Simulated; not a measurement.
KZnIF2 (built on the sites of a database entry of KZnF3): phonons and vibrational spectra. Symmetry: P4/mmm, No. 123, tetragonal system. The conventional cell has a = 4.382 Å, b = 4.382 Å, c = 5.323 Å, α = 90.00°, β = 90.00°, γ = 90.00°. Nearest to K lie 4 I at 3.10 Å. Zn has 4 F at 2.19 Å and 2 I at 2.66 Å nearest. F has 2 Zn at 2.19 Å nearest. Nearest to I lie 2 Zn at 2.66 Å and 4 K at 3.10 Å. Farther neighbours and most contacts between anions are not listed. The calculation used DFT PBEsol, scalar-relativistic, plane waves, PAW, with cutoff 420 eV, 6×4×6 k-mesh, 2×2×2 q-mesh, fixed occupations in one of its runs. The space group (within 0.01 Å) is P4/mmm and the volume per atom is 20.4 Å³. The gap on the k-mesh is 1.68 eV. The highest optical mode at the zone centre (no LO-TO term) is 215 cm⁻¹ and the top of the zone-centre spectrum with the field is 260 cm⁻¹. The lowest optical zone-centre mode is -120 cm⁻¹, the mean high-frequency dielectric constant is 3.53 and the largest Born charge (third of the trace) is 2.65 e. The lowest mode on the q mesh (acoustic modes at Γ apart) is -189 cm⁻¹. The highest frequency on the path or at a solved wavevector is 288 cm⁻¹. For “imaginary modes on the 2×2×2 q mesh” the answer is yes. It took 2 runs, 2.5 min in all on 8 threads of Arm Neoverse V2, shared host (the runs of this entry). Modes are clearly imaginary (beyond 10i cm⁻¹) at 6 of the 6 irreducible wavevectors, most at q = (-0.5, -0.5, -0.5) (188.6i cm⁻¹), so this structure is not a minimum of the energy. Without the field, the optical modes at Γ span -120 to 215 cm⁻¹ (negative means imaginary). The structure was built from a prototype and need not be the compound's stable phase. The program's warnings: vibrations at or below zero. Spin-orbit coupling is left out, which can matter for the heavy elements here. The starting cell was built on a prototype and not taken from a measurement, so the phase need not exist. With the macroscopic field of the longitudinal modes the top of the zone-centre spectrum lies at 260 cm⁻¹, against 215 cm⁻¹ without it. With the field response the log warns that the k mesh is coarse for the force constants too, so the frequencies may not be converged. The q mesh stands for a supercell only 8.8 Å across, so branches between the solved wavevectors are rough. These are harmonic frequencies at zero temperature: anharmonic shifts, linewidths and thermal expansion are left out.

[Hosts, paths, dates, database ids (printed as entryN), source tags and the programs' standing remarks are cut or masked in the printed files.]
